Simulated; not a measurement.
# Dielectric response of SrCl2 (110) films, part 5 of 5

Aim: the electronic and static ε of fluorite SrCl2 (110) from films of several thicknesses in a field.

Plane-wave DFT, PBE, built-in PAW (the session's first sound run).

So far. Step 23 (Band edges against the vacuum, levels PBE): The program warns that the averaged potential varies by 0.23 eV in the slab's middle, which these edges carry as an error. Step 24 (The bulk with HSE06): The gap is 6.62 eV.

### 25. Band edges against the vacuum, levels HSE06

This step: plane-wave DFT, PBE, built-in PAW; band edges against the vacuum, bulk levels by HSE06.

System of this step: SrCl2 (110), 9 units. The cell holds 27 atoms: 9 Sr and 18 Cl. Its edges and angles: a = 4.936 Å, b = 6.980 Å, c = 37.742 Å, α = 90.0°, β = 90.0°, γ = 90.0°. It derives from SrCl2 (fluorite SrCl2). Vacuum lies along c.

The same line-up with the hybrid's levels.

The input, align.yaml:

```yaml
surface:
  bulk: { run: bulk.run, levels_from: { run: bulk-hse.run } }
  slab: { run: rel9.run, axis: 3 }
  face: plus
  period: 2.4678
```

Launch:

```console
$ dft align-bands align.yaml -- --threads 4 --pin off
```

Numbers of over 12 decimals in the logs are rounded to 6 here.

The log of the run:

```text
plus face
ionisation energy 7.364 eV
electron affinity 0.746 eV
  bulk: levels by hse06 on the potential of pbe; from 17.64 to 20.11 Å its average varies by 0.2304 eV and climbs by +0.0000; the bulk's density to 1.86 % (its layers are strained against the bulk's: take a thicker slab or side, or run the bulk at their strain); the bulk's run parts from the cell's at basis.xc_grid, basis.xc_grid of the levels' run
  vacuum: slopes by 0.0000 eV/Å; line-up 7.3872 eV
  of the bulk's run: of the levels' run: its band edges are its mesh's, and a band can turn off it. A run with kpoints.band_path: { path: [VBM, CBM], npoints: 1 } finds the zone's; its band edges are of a coarser mesh than the slab's or the interface's, whose density can shift them: a run under levels_from is taken as it is
[...]
```

Elapsed: 0.09 s, on 4 threads of Arm Neoverse V1, shared host.

Numbers from this step:

```
ionisation energy : 7.364 eV
electron affinity : 0.7462 eV
```

Check by hand: ionisation energy less affinity, 7.36 − (0.75) = 6.62 eV, is the bulk gap at this level.

The program warns that the averaged potential varies by 0.23 eV in the slab's middle, which these edges carry as an error.

### 26. The same run with other settings

This step: plane-wave DFT, PBE, built-in PAW.

System of this step: SrCl2 (110), 4 units. The cell holds 12 atoms: 4 Sr and 8 Cl. Cell: a = 4.936 Å, b = 6.980 Å, c = 25.403 Å, α = 90.0°, β = 90.0°, γ = 90.0°. It derives from SrCl2 (fluorite SrCl2). Vacuum lies along c.

An input spoilt on purpose, to show how the run answers: it repeats the earlier run at 0.1 V/Å, 4 units with efield.ramp_width from 0.06 to 0.9, and scf.max_iter set to 100.

The input, input.yaml:

```yaml
crystal:
  lattice:
    - [4.93560533, 0.0, 0.0]
    - [0.0, 6.98, 0.0]
    - [0.0, 0.0, 25.403407999]
  atoms:
    - { symbol: Sr, position: [0.5, 0.5, 0.3631354854] }
    - { symbol: Cl, position: [0.0, 0.7427761266, 0.3480411573] }
    - { symbol: Cl, position: [0.0, 0.2572238734, 0.3480411573] }
    - { symbol: Sr, position: [0.0, 0.0, 0.4418076908] }
    - { symbol: Cl, position: [0.5, 0.2477950584, 0.4528329304] }
    - { symbol: Cl, position: [0.5, 0.7522049416, 0.4528329304] }
    - { symbol: Sr, position: [0.5, 0.5, 0.5581923102] }
    - { symbol: Cl, position: [0.0, 0.7477950583, 0.5471670689] }
    - { symbol: Cl, position: [0.0, 0.2522049417, 0.5471670689] }
    - { symbol: Sr, position: [0.0, 0.0, 0.6368645151] }
    - { symbol: Cl, position: [0.5, 0.2427761266, 0.6519588428] }
    - { symbol: Cl, position: [0.5, 0.7572238734, 0.6519588428] }
kpoints:
  mp_grid: { grid: [6, 4, 1] }
hamiltonian:
  xc: pbe
scf:
  occupations: { method: fixed }
  convergence: { dr2_threshold: 1.0e-10 }
  max_iter: 100
efield:
  axis: 3
  dipole_correction: true
  ramp_position: 0.97
  ramp_width: 0.9
  amplitude: 0.1
output:
  write_potential: true
  write_density: true
  volumetric_format: npy
```

Launch:

```console
$ dft run input.yaml --threads 4 --pin off --max-ram 12288MiB --backend cpu --events-out ev --progress --plain --runs-dir out
```

The log of the run:

```text
Engine: dft, aarch64-unknown-linux-gnu
Pseudopotentials: kind: paw
Pseudopotential: Sr, paw, valence charge 10, recommended cutoff 420 eV (normal), Sr.paw
Pseudopotential: Cl, paw, valence charge 7, recommended cutoff 420 eV (normal), Cl.paw
Functional definition: PBE
  parameter kappa = 0.804
  parameter beta = 0.066725
  exchange = pbe_x(kappa = kappa, mu = beta*pi^2/3)
  correlation = pbe_c(beta = beta)
Crystal: 12 atoms, lattice volume = 875.161 Å³
Basis set: ecut = 420 eV, 17163 PW (Γ)
Bands: 60, of which v1, the nominal top of the filled ones, is band 48 counted from 1 (47 counted from 0)
Symmetry: 4 space group operations
k-points: 12 of 24
Non-local potential: Sr, projectors of the file, l = 0: 3, l = 1: 2, l = 2: 2
Non-local potential: Cl, projectors of the file, l = 0: 2, l = 1: 2, l = 2: 2
PAW form: soft (Blöchl's): semilocal exchange-correlation on the pseudo side does not see the compensation charge
PAW one-centre angular grid: Sr, 110 points (default); XC on 64 Gauss nodes
PAW one-centre angular grid: Cl, 110 points (default); XC on 64 Gauss nodes
Initial density: superposition of atomic densities (neutral atoms: chi_scale 0, normalization atom, screened)
Initial wavefunctions: pseudopotential atomic-orbital guess
Functional: x = pbe(κ = 0.804, μ = 0.219515), c = pbe(β = 0.066725)
Error: efield: ion 0 (Sr) at fractional coordinate 0.3631 along the field axis lies inside the sawtooth ramp with 2 of the planes that the density is read on at each end, [0.9589, 0.8811] — the ramp must sit in vacuum (an ion there feels the fictitious reversed slope); set or move the ramp (efield.ramp_position / ramp_width) or move the geometry
```

Run time: 0.25 s. Hardware: 4 threads; peak memory 0.67 GiB.

The program refused the input before any cycle.

The program's message: “Error: efield: ion 0 (Sr) at fractional coordinate 0.3631 along the field axis lies inside the sawtooth ramp with 2 of the planes that the density is read on at each end, [0.9589, 0.8811] — the ramp m …”

The fault put into the input: a ramp so wide that it reaches the atoms.

### 27. Varying the input

An input spoilt on purpose, to show how the run answers: it repeats the earlier run at 0.1 V/Å, 4 units with efield.axis from 3 to 0, and scf.max_iter set to 60.

input.yaml: that of step 26 with these lines changed.

```diff
@@ -25,8 +25,8 @@
   convergence: { dr2_threshold: 1.0e-10 }
-  max_iter: 100
+  max_iter: 60
 efield:
-  axis: 3
+  axis: 0
   dipole_correction: true
   ramp_position: 0.97
-  ramp_width: 0.9
+  ramp_width: 0.06
   amplitude: 0.1
```

The log of the run:

```text
Error: invalid value for `efield.axis`: must be in [1, 3]; got 0
```

The job ended after 0.02 s (4 threads; peak memory 0.035 GiB).

The input was rejected at the start.

The program's message: “Error: invalid value for `efield.axis`: must be in [1, 3]; got 0”

The fault put into the input: an axis of 0, outside the range 1 to 3.

### 28. Results

```yaml
electronic_eps_from_the_thickness_series: 2.91
static_eps_from_the_thickness_series: 9.81
local_electronic_eps_middle_of_9_units: 2.89
ionisation_energy_levels_by_pbe: 6.44 eV
electron_affinity_levels_by_pbe: 1.10 eV
ionisation_energy_levels_by_hse06: 7.36 eV
electron_affinity_levels_by_hse06: 0.746 eV
```

The films give an electronic ε of 2.91 and a static ε of 9.81. The slope of the series and the field inside the thickest film give 2.91 and 2.89, in agreement. Ions raise ε from 2.91 to 9.81. The static value rests on two thicknesses alone. HSE06 levels deepen the valence edge by 0.92 eV on the same PBE surface dipole. The alignment warns that the averaged potential still varies by 0.23 eV in the slab's middle, which the band edges carry as an error. The in-plane lattice constants are held at typed bulk values. Semilocal functionals tend to overestimate the electronic ε a little.

[Logs are printed without paths, hosts, clocks, repeated set-up lines and the standing remarks that a program may print on its own settings, such as how far it seeks lower states.]

[Hosts, paths, dates, database ids (printed as entryN), source tags and the programs' standing remarks are cut or masked in the printed files.]

[Maps of the electrostatic potential energy from the program leave out the sawtooth potential of an applied field or a dipole correction, so their vacuum need not be flat; planar profiles and work functions include it.]
